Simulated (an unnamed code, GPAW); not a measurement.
# Al2O2 under MoGe2N4, AA: simulated STM images

Aim: Tersoff-Hamann images of Al2O2 under MoGe2N4, AA at several biases.

Method: unnamed-code plane waves; layer without images along its normal, relaxation of atoms and in-plane cell, with D3(BJ) dispersion, in the first sound run; inputs show where later runs differ, in GPAW 26.7.0 and the unnamed code.

### 1. The structure

The cell holds 11 atoms: 2 O, 2 Al, 4 N, 2 Ge and 1 Mo. Cell: a = 2.992 Å, b = 2.992 Å, c = 32.230 Å, α = 90.0°, β = 90.0°, γ = 120.0°. Regions: layer 1: Al2O2, 4 atoms (2 O and 2 Al); layer 2: MoGe2N4, 7 atoms (4 N, 2 Ge and 1 Mo). Vacuum lies along c.

Structure file:

```xyz
11
Lattice="2.9920 0.0000 0.0000 -1.4960 2.5911 0.0000 0.0000 0.0000 32.2302" Properties=species:S:1:pos:R:3
O     0.0000    1.7274    9.0000
Al    0.0000    0.0000    9.8256
Al    0.0000    0.0000   12.2456
O     0.0000    1.7274   13.0711
N     0.0000    0.0000   16.1211
Ge    0.0000    1.7274   16.7089
N     0.0000    1.7274   18.5489
Mo    0.0000    0.0000   19.6757
N     0.0000    1.7274   20.8025
Ge    0.0000    1.7274   22.6425
N     0.0000    0.0000   23.2302
```

### 2. Relaxation

Forces are removed first; all later runs use this geometry.

File input.yaml:

```yaml
crystal:
  lattice:
    - [2.992, 0.0, 0.0]
    - [-1.496, 2.5911480081, 0.0]
    - [0.0, 0.0, 32.2302393168]
  atoms:
    - { symbol: O, position: [0.3333333333, 0.6666666667, 0.2792408679] }
    - { symbol: Al, position: [0.0, 0.0, 0.3048556736] }
    - { symbol: Al, position: [0.0, 0.0, 0.3799404403] }
    - { symbol: O, position: [0.3333333333, 0.6666666667, 0.405555246] }
    - { symbol: "N", position: [0.0, 0.0, 0.5001868735] }
    - { symbol: Ge, position: [0.3333333333, 0.6666666667, 0.5184232918] }
    - { symbol: "N", position: [0.3333333333, 0.6666666667, 0.5755125359] }
    - { symbol: Mo, position: [0.0, 0.0, 0.6104730028] }
    - { symbol: "N", position: [0.3333333333, 0.6666666667, 0.6454334697] }
    - { symbol: Ge, position: [0.3333333333, 0.6666666667, 0.7025227138] }
    - { symbol: "N", position: [0.0, 0.0, 0.7207591321] }
  periodic: [true, true, false]
kpoints:
  mp_grid: { grid: [12, 12, 1] }
hamiltonian:
  xc: pbe
  dispersion: d3bj
scf:
  occupations: { method: fermi_dirac, width: 0.05 }
relax:
  f_tol: 0.01
  max_steps: 90
  cell: {}
```

The run is started by

```bash
$ dft run input.yaml --threads 4 --pin off --max-ram 8192MiB --backend cpu --events-out ev --progress --plain --runs-dir out
```

Numbers of over 12 decimals in the logs are rounded to 6 here.

The program printed:

```text
Warning: crystal.periodic: the lattice vector that does not repeat stood 0.000° off the slab's normal, 32.230 Å along it as the deck builds it. The run solves the slab on a vector along the normal, 52.260 Å long, with every atom where it was (on the deck's vector they left 18.00 Å outside them, and the widest stretch free of ions among them is 3.05 Å). A fractional position that the run reports is one of the run's ce [...]
crystal.periodic: the lattice vector that does not repeat stood 0.000° off the slab's normal, 32.230 Å along it as the deck builds it. The run solves the slab on a vector along the normal, 52.260 Å long, with every atom where it was (on the deck's vector they left 18.00 Å outside them, and the widest stretch free of ions among them is 3.05 Å). A fractional position that the run reports is one of the run's cell, which [...]
Engine: dft, aarch64-unknown-linux-gnu
Pseudopotentials: kind: paw
Pseudopotential: O, paw, valence charge 6, recommended cutoff 420 eV (normal), O.paw
Pseudopotential: Al, paw, valence charge 3, recommended cutoff 420 eV (normal), Al.paw
Pseudopotential: N, paw, valence charge 5, recommended cutoff 420 eV (normal), N.paw
Pseudopotential: Ge, paw, valence charge 14, recommended cutoff 420 eV (normal), Ge.paw
Pseudopotential: Mo, paw, valence charge 14, recommended cutoff 420 eV (normal), Mo.paw
Functional definition: PBE
  parameter kappa = 0.804
  parameter beta = 0.066725
  exchange = pbe_x(kappa = kappa, mu = beta*pi^2/3)
  correlation = pbe_c(beta = beta)
Crystal: 11 atoms, lattice volume = 405.161 Å³
Basis set: ecut = 420 eV, 7699 PW (Γ), exchange–correlation on 40×40×720 points (8 copies of the dense FFT grid, shifted against one another)
Bands: 51, of which v1, the nominal top of the filled ones, is band 40 counted from 1 (39 counted from 0)
Symmetry: 6 space group operations
Space group: P3m1 (ITA 156), of the structure as read, at distance tolerance 7.4e-5 Å
k-points: 19 of 144 (time reversal used)
Non-local potential: O, projectors of the file, l = 0: 2, l = 1: 2, l = 2: 1
Non-local potential: Al, projectors of the file, l = 0: 2, l = 1: 2, l = 2: 1
Non-local potential: N, projectors of the file, l = 0: 2, l = 1: 2, l = 2: 1
Non-local potential: Ge, projectors of the file, l = 0: 2, l = 1: 2, l = 2: 3, l = 3: 1
Non-local potential: Mo, projectors of the file, l = 0: 3, l = 1: 2, l = 2: 2, l = 3: 1
PAW form: soft (Blöchl's): semilocal exchange-correlation on the pseudo side does not see the compensation charge
PAW one-centre angular grid: O, 110 points (default); XC on 64 Gauss nodes
PAW one-centre angular grid: Al, 110 points (default); XC on 64 Gauss nodes
PAW one-centre angular grid: N, 110 points (default); XC on 64 Gauss nodes
PAW one-centre angular grid: Ge, 590 points (default); XC on 64 Gauss nodes
PAW one-centre angular grid: Mo, 590 points (default); XC on 64 Gauss nodes
Initial density: superposition of atomic densities (neutral atoms: chi_scale 0, normalization atom), corrected by the library's trained network
Initial wavefunctions: pseudopotential atomic-orbital guess
Functional: x = pbe(κ = 0.804, μ = 0.219515), c = pbe(β = 0.066725)
SCF iter   1: F=—  HF=-17298.872808 eV  |F-HF|=—  |Δ(HF+E_count)|=         —  Δρ=3.97e-3  dr2=8.59e-2  ethr=1.77e-3  ⟨swp⟩=13.7  Hψ=6677  notcnv=0  defer=24
preconditioner: auto → LDOS  [insulator: Δε(μ)=0.316 eV  Ē_g=16.803 eV  σ=0.050 eV  W_gap=0.92  n_scr=34 (ndim 8)  ℏωp=15.7 eV  f_vac=0.671  D(μ)=0.11/eV (n_scr^D=2)  ε∞_Penn≈1.9  β→1.0]
SCF iter   2: F=—  HF=-17298.940301 eV  |F-HF|=—  |Δ(HF+E_count)|=   6.75e-2  Δρ=6.56e-3  dr2=4.34e-1  ethr=1.07e-4  ⟨swp⟩=4.4  Hψ=2824  notcnv=0  defer=76
SCF iter   3: F=—  HF=-17298.873179 eV  |F-HF|=—  |Δ(HF+E_count)|=   6.71e-2  Δρ=1.81e-3  dr2=2.61e-2  ethr=1.07e-4  ⟨swp⟩=4.0  Hψ=2338  notcnv=0  defer=76
SCF iter   4: F=—  HF=-17298.870234 eV  |F-HF|=—  |Δ(HF+E_count)|=   2.94e-3  Δρ=1.08e-3  dr2=9.63e-3  ethr=3.26e-5  ⟨swp⟩=3.1  Hψ=1978  notcnv=0  defer=82
SCF iter   5: F=—  HF=-17298.868838 eV  |F-HF|=—  |Δ(HF+E_count)|=   1.40e-3  Δρ=3.49e-4  dr2=6.01e-4  ethr=1.20e-5  ⟨swp⟩=2.7  Hψ=1447  notcnv=0  defer=82
SCF iter   6: F=—  HF=-17298.868744 eV  |F-HF|=—  |Δ(HF+E_count)|=   9.41e-5  Δρ=7.87e-5  dr2=3.17e-5  ethr=7.51e-7  ⟨swp⟩=3.2  Hψ=1911  notcnv=0  defer=82
SCF iter   7: F=—  HF=-17298.868819 eV  |F-HF|=—  |Δ(HF+E_count)|=   7.52e-5  Δρ=3.14e-5  dr2=3.96e-6  ethr=3.97e-8  ⟨swp⟩=3.5  Hψ=2104  notcnv=0  defer=82
SCF iter   8: F=—  HF=-17298.868821 eV  |F-HF|=—  |Δ(HF+E_count)|=   1.99e-6  Δρ=1.25e-5  dr2=6.87e-7  ethr=4.95e-9  ⟨swp⟩=3.4  Hψ=1976  notcnv=0  defer=82
SCF iter   9: F=-17298.868822 eV  HF=-17298.868822 eV  |F-HF|=3.29e-7  |Δ(HF+E_count)|=   3.97e-7  Δρ=4.32e-6  dr2=4.18e-8  ethr=1.25e-10  ⟨swp⟩=5.6  Hψ=5529  notcnv=0
SCF 1 converged in 9 iterations: F = -17298.868822 eV  dr2 = 4.18e-8
  greatest PAW one-centre occupation: 0.999 electrons in one spin orbital (limit 2), on the Ge atom at site 5 (counted from 0), in its partial waves of l = 2
relax step   1: F+E_penalty+E_count = -17298.86882208 eV  Δ(F+E_penalty+E_count) = +0.000e0 eV  max|allowed force component| = 3.748e0 eV/Å  Δτ_max = 0.0000 Å  P = -0.872 N/m  Ω = 405.161 Å³  fix = [c, alpha, beta]  reactions: c -0.000 N/m  (9 SCF iters, dr2 threshold 1.00e-7 eV, accepted)
Crystal: 11 atoms, lattice volume = 405.104 Å³
Initial density: handed on by an earlier stage of this run
Initial wavefunctions: those handed on with the density
iter 1 solved again at ethr=6.26e-4 eV; its pass at ethr=3.10e-3 eV (dr2=5.01e-1 eV) is discarded
SCF iter   1: F=—  HF=-17299.761662 eV  |F-HF|=—  |Δ(HF+E_count)|=         —  Δρ=1.45e-2  dr2=5.10e-1  ethr=6.26e-4  ⟨swp⟩=3.9  Hψ=6037  notcnv=0
preconditioner: auto → Resta (q_TF=auto, 2.082 Å⁻¹)  ε∞=1.9  [insulator: Δε(μ)=0.941 eV  Ē_g=16.733 eV  σ=0.050 eV  W_gap=1.00  n_scr=34 (ndim 8)  ℏωp=15.7 eV  f_vac=0.669  D(μ)=0.00/eV (n_scr^D=0)  ε∞_Penn≈1.9  vacuum switching on, ρ_ref=2.0e-2 e/Å³]
SCF iter   2: F=—  HF=-17299.645183 eV  |F-HF|=—  |Δ(HF+E_count)|=   1.16e-1  Δρ=6.84e-3  dr2=9.91e-2  ethr=6.26e-4  ⟨swp⟩=3.6  Hψ=1883  notcnv=0  defer=2
SCF iter   3: F=—  HF=-17299.649235 eV  |F-HF|=—  |Δ(HF+E_count)|=   4.05e-3  Δρ=3.88e-3  dr2=9.65e-2  ethr=1.24e-4  ⟨swp⟩=3.8  Hψ=2319  notcnv=0  defer=70
SCF iter   4: F=—  HF=-17299.635596 eV  |F-HF|=—  |Δ(HF+E_count)|=   1.36e-2  Δρ=1.28e-3  dr2=7.10e-3  ethr=1.21e-4  ⟨swp⟩=2.7  Hψ=1506  notcnv=0  defer=72
SCF iter   5: F=—  HF=-17299.635879 eV  |F-HF|=—  |Δ(HF+E_count)|=   2.83e-4  Δρ=6.23e-4  dr2=1.60e-3  ethr=8.88e-6  ⟨swp⟩=3.0  Hψ=1981  notcnv=0  defer=72
[...]
SCF iter   5: F=—  HF=-17299.737021 eV  |F-HF|=—  |Δ(HF+E_count)|=   7.17e-4  Δρ=5.96e-4  dr2=1.82e-3  ethr=1.44e-5  ⟨swp⟩=2.9  Hψ=1606  notcnv=0  defer=63
SCF iter   6: F=—  HF=-17299.736910 eV  |F-HF|=—  |Δ(HF+E_count)|=   1.10e-4  Δρ=1.43e-4  dr2=7.47e-5  ethr=2.28e-6  ⟨swp⟩=3.2  Hψ=1685  notcnv=0  defer=63
SCF iter   7: F=—  HF=-17299.737113 eV  |F-HF|=—  |Δ(HF+E_count)|=   2.03e-4  Δρ=6.58e-5  dr2=1.06e-5  ethr=9.33e-8  ⟨swp⟩=3.4  Hψ=2025  notcnv=0  defer=63
SCF iter   8: F=—  HF=-17299.737118 eV  |F-HF|=—  |Δ(HF+E_count)|=   4.55e-6  Δρ=2.99e-5  dr2=3.91e-6  ethr=1.32e-8  ⟨swp⟩=3.2  Hψ=1979  notcnv=0  defer=63
SCF iter   9: F=-17299.737118 eV  HF=-17299.737118 eV  |F-HF|=2.46e-7  |Δ(HF+E_count)|=   2.04e-7  Δρ=1.42e-5  dr2=6.75e-7  ethr=1.38e-9  ⟨swp⟩=5.2  Hψ=5219  notcnv=0
SCF 3 converged in 9 iterations: F = -17299.737118 eV  dr2 = 6.75e-7
relax step   3: F+E_penalty+E_count = -17299.73711770 eV  Δ(F+E_penalty+E_count) = -1.011e-1 eV  max|allowed force component| = 2.609e-1 eV/Å  Δτ_max = 0.1910 Å  P = -2.851 N/m  Ω = 406.086 Å³  energy of the carried Pulay correction = -9.042e-4 eV  fix = [c, alpha, beta]  reactions: c -0.000 N/m  (9 SCF iters, dr2 threshold 1.10e-6 eV, accepted)
[...]
relax step   4: F+E_penalty+E_count = -17299.74646023 eV  Δ(F+E_penalty+E_count) = -9.343e-3 eV  max|allowed force component| = 7.168e-2 eV/Å  Δτ_max = 0.0474 Å  P = +0.026 N/m  Ω = 403.586 Å³  energy of the carried Pulay correction = +1.543e-3 eV  fix = [c, alpha, beta]  reactions: c +0.000 N/m  (9 SCF iters, dr2 threshold 1.10e-6 eV, accepted)
[...]
relax step   5: F+E_penalty+E_count = -17299.74705028 eV  Δ(F+E_penalty+E_count) = -5.900e-4 eV  max|allowed force component| = 3.106e-2 eV/Å  Δτ_max = 0.0362 Å  P = +0.108 N/m  Ω = 403.550 Å³  energy of the carried Pulay correction = +1.578e-3 eV  fix = [c, alpha, beta]  reactions: c +0.000 N/m  (8 SCF iters, dr2 threshold 3.21e-7 eV, accepted)
[...]
relax step   6: F+E_penalty+E_count = -17299.74708976 eV  Δ(F+E_penalty+E_count) = -3.948e-5 eV  max|allowed force component| = 4.886e-3 eV/Å  Δτ_max = 0.0105 Å  P = +0.017 N/m  Ω = 403.610 Å³  energy of the carried Pulay correction = +1.520e-3 eV  fix = [c, alpha, beta]  reactions: c +0.000 N/m  (8 SCF iters, dr2 threshold 6.03e-8 eV, accepted)
Initial wavefunctions: pseudopotential atomic-orbital guess (no wavefunctions were taken with the density)
iter 1 solved again at ethr=1.07e-7 eV; its pass at ethr=3.10e-3 eV (dr2=8.60e-5 eV) is discarded
SCF iter   1: F=—  HF=-17299.745456 eV  |F-HF|=—  |Δ(HF+E_count)|=         —  Δρ=1.42e-5  dr2=1.50e-7  ethr=1.07e-7  ⟨swp⟩=6.7  Hψ=11975  notcnv=0
preconditioner: auto → Resta (q_TF=auto, 2.083 Å⁻¹)  ε∞=1.9  [insulator: Δε(μ)=0.421 eV  Ē_g=16.821 eV  σ=0.050 eV  W_gap=0.97  n_scr=34 (ndim 8)  ℏωp=15.7 eV  f_vac=0.675  D(μ)=0.02/eV (n_scr^D=0)  ε∞_Penn≈1.9  vacuum switching on, ρ_ref=2.1e-2 e/Å³]
SCF iter   2: F=—  HF=-17299.745682 eV  |F-HF|=—  |Δ(HF+E_count)|=   2.26e-4  Δρ=7.29e-6  dr2=8.50e-8  ethr=1.88e-10  ⟨swp⟩=4.8  Hψ=3093  notcnv=0
SCF iter   3: F=—  HF=-17299.745682 eV  |F-HF|=—  |Δ(HF+E_count)|=   6.54e-8  Δρ=4.24e-6  dr2=1.09e-7  ethr=1.06e-10  ⟨swp⟩=3.4  Hψ=1926  notcnv=0
SCF iter   4: F=—  HF=-17299.745682 eV  |F-HF|=—  |Δ(HF+E_count)|=   6.14e-9  Δρ=1.44e-6  dr2=2.11e-8  ethr=1.06e-10  ⟨swp⟩=2.3  Hψ=1203  notcnv=0
SCF iter   5: F=—  HF=-17299.745682 eV  |F-HF|=—  |Δ(HF+E_count)|=   1.22e-9  Δρ=6.61e-7  dr2=2.90e-9  ethr=2.63e-11  ⟨swp⟩=3.0  Hψ=1528  notcnv=0
SCF iter   6: F=—  HF=-17299.745682 eV  |F-HF|=—  |Δ(HF+E_count)|=  2.76e-10  Δρ=2.65e-7  dr2=1.50e-10  ethr=3.63e-12  ⟨swp⟩=3.4  Hψ=1496  notcnv=0
SCF iter   7: F=—  HF=-17299.745682 eV  |F-HF|=—  |Δ(HF+E_count)|=  4.73e-11  Δρ=1.12e-7  dr2=6.27e-11  ethr=1.00e-12  ⟨swp⟩=2.7  Hψ=1868  notcnv=0
SCF iter   8: F=-17299.745682 eV  HF=-17299.745682 eV  |F-HF|=2.33e-10  |Δ(HF+E_count)|=  1.42e-10  Δρ=4.30e-8  dr2=4.89e-12  ethr=1.00e-12  ⟨swp⟩=9.5  Hψ=6821  notcnv=0
SCF 7 converged in 8 iterations: F = -17299.745682 eV  dr2 = 4.89e-12
relax step   7: F+E_penalty+E_count = -17299.74568158 eV  Δ(F+E_penalty+E_count) = +1.408e-3 eV  max|allowed force component| = 4.844e-3 eV/Å  Δτ_max = 0.0000 Å  P = -0.031 N/m  Ω = 403.610 Å³  fix = [c, alpha, beta]  reactions: c -0.000 N/m  stress off target by 3.09e-2 N/m on what of the cell is left free  SCF on the basis re-selected at this cell (its energy is not comparable with the rows above)  (8 SCF iters)
basis re-selected at this cell: Δ(F+E_penalty+E_count) = +1.408e-3 eV, ΔP = -0.048 N/m vs the last step (what re-selecting the basis moved, of the pressure what is left beyond the Pulay correction that the steps carried, after the strain that the cell walked since its last selection, with what the two solves' SCF thresholds leave and, on support functions, any second-order correction that the steps lacked; it is no m [...]
SCF converged after 8 iterations
Free energy (F): -17299.745682 eV
Harris-Foulkes:  -17299.745682 eV  (|F-HF|=2.33e-10)
Internal energy: -17299.745462 eV  (E = F + TS)
E sigma→0 (E₀):  -17299.745572 eV
Entropy (-TS):   -0.000219 eV (-0.020 meV/atom)
Fermi energy:    -4.662402 eV
--- Per-component energies (eV) ---
  E_band       = -1684.100897
  E_kinetic    = 1591.817755
  E_local      = -623875.452993  (includes V_loc(G=0)·N_el)
  E_nonlocal   = 1286.818859
  E_hartree    = 310581.828108
  E_xc         = -803.673418
  E_vxc        = -912.631812  (∫ρ·V_xc dr)
  E_paw        = -9009.308850  (= ΣΔE_a)
  E_vpaw       = -938.314630  (= ΣTr[D̂ρ^β])
  E_aug_tail   = 0.005992  (compensation charges beyond the density's cutoff)
  E_ewald      = 302930.753331
  E_disp       = -2.534246  (pairwise vdW)
  E_smearing   = -0.000219  (= −TS)
  E_closure    = 0.000000  (closes the sum)
  Σ components = -17299.745682   (vs F -17299.745682, Δ=0.00e0)
--- Forces (eV/Å), atoms counted from 1 ---
  atom   1  O      0.00000000     0.00000000    -0.00068537
  atom   2  Al     0.00000000    -0.00000000     0.00076911
  atom   3  Al     0.00000000    -0.00000000    -0.00189797
  atom   4  O      0.00000000     0.00000000     0.00215029
  atom   5  N      0.00000000    -0.00000000    -0.00160203
  atom   6  Ge     0.00000000     0.00000000    -0.00086851
  atom   7  N      0.00000000    -0.00000000     0.00197398
  atom   8  Mo    -0.00000000    -0.00000000     0.00089991
  atom   9  N      0.00000000    -0.00000000    -0.00484352
  atom  10  Ge    -0.00000000     0.00000000     0.00041623
  atom  11  N      0.00000000    -0.00000000     0.00368975
  max |Σ_I F_I| component: 1.86e-6 eV/Å
--- 2D stress c σ (N/m, compression-positive) ---
       -0.030912       0.000000       0.000000
        0.000000      -0.030912       0.000000
        0.000000       0.000000      -0.000000
  P = ½ c Tr σ = -0.0309 N/m
--- Relaxed structure (6 steps of the walk, 6 accepted, 1 SCFs on fresh bases) ---
  F+E_penalty+E_count = -17299.74568158 eV   max|allowed force component| = 4.844e-3 eV/Å   (the final SCF, on the basis selected at the relaxed cell)
  cell:  # Å, volume = 403.6103 Å³
    - [2.986270, -4.2407484190032987e-19, 0]
    - [-1.493135, 2.586186, 0]
    - [0, 0, 52.260479]
  atoms:
    - { symbol: O, position: [0.333333, 0.666667, 0.177694] }
    - { symbol: Al, position: [-7.006539508590609e-17, 5.50523813732865e-18, 0.190161] }
    - { symbol: Al, position: [-7.467684438232348e-17, 5.505238137328651e-18, 0.240035] }
    - { symbol: O, position: [0.333333, 0.666667, 0.252291] }
    - { symbol: N, position: [-6.017546249040993e-17, 5.505238137328648e-18, 0.302976] }
    - { symbol: Ge, position: [0.333333, 0.666667, 0.315132] }
    - { symbol: N, position: [0.333333, 0.666667, 0.350969] }
    - { symbol: Mo, position: [-6.437876326791276e-17, 5.505238137328645e-18, 0.374244] }
    - { symbol: N, position: [0.333333, 0.666667, 0.397523] }
    - { symbol: Ge, position: [0.333333, 0.666667, 0.433386] }
    - { symbol: N, position: [-6.882147005432427e-17, 5.5052381373286424e-18, 0.445696] }
```

Wall time 2.2 min (4 threads of Arm Neoverse N1, shared host); peak memory 0.94 GiB; 8.8 min of CPU time.

This run has no spin polarisation, although Mo can carry a moment.

Relaxation path:

```
step  energy less that of the first step (eV)  largest force component (eV/Å)  volume (Å³)
   1                                   0.0000                          3.7484       405.16
   2                                  -0.7672                          1.1863       405.10
   3                                  -0.8683                          0.2609       406.09
   4                                  -0.8776                          0.0717       403.59
   5                                  -0.8782                          0.0311       403.55
   6                                  -0.8783                          0.0049       403.61
  7*                                  -0.8769                          0.0048       403.61
```

Relaxation steps marked * repeat the geometry before them on a plane-wave basis chosen anew for their cell, so energy and pressure can jump there.

Forces are held to the 6 operations that the run works with; a distortion that breaks them can't arise in this run.

```csv
cell as run,before,after,change
a (Å),2.992,2.986,-0.2 %
b (Å),2.992,2.986,-0.2 %
```

The atoms that moved most (Å, along periodic axes as changes of fractional coordinates times the final cell, across vacuum about the mean position):

```
atom     dx     dy      dz  length
 Al3  0.000  0.000   0.299   0.299
  N5  0.000  0.000  -0.287   0.287
  O1  0.000  0.000   0.286   0.286
 Ge6  0.000  0.000  -0.240   0.240
  N7  0.000  0.000  -0.207   0.207
 Mo8  0.000  0.000  -0.118   0.118
  O4  0.000  0.000   0.114   0.114
 Al2  0.000  0.000   0.112   0.112
```

This step gave:

| Item | Value |
| --- | --- |
| free energy | -17299.7457 eV |
| gap by band count | 0.4215 eV |
| symmetry operations | 6 |

The relaxation lowered the energy of the cell by 0.877 eV.

(Continued in part 2 of 3.)

[Logs are printed without paths, hosts, clocks, repeated set-up lines and the standing remarks that a program may print on its own settings, such as how far it seeks lower states.]

[Hosts, paths, dates, database ids (printed as entryN), source tags and the programs' standing remarks are cut or masked in the printed files.]
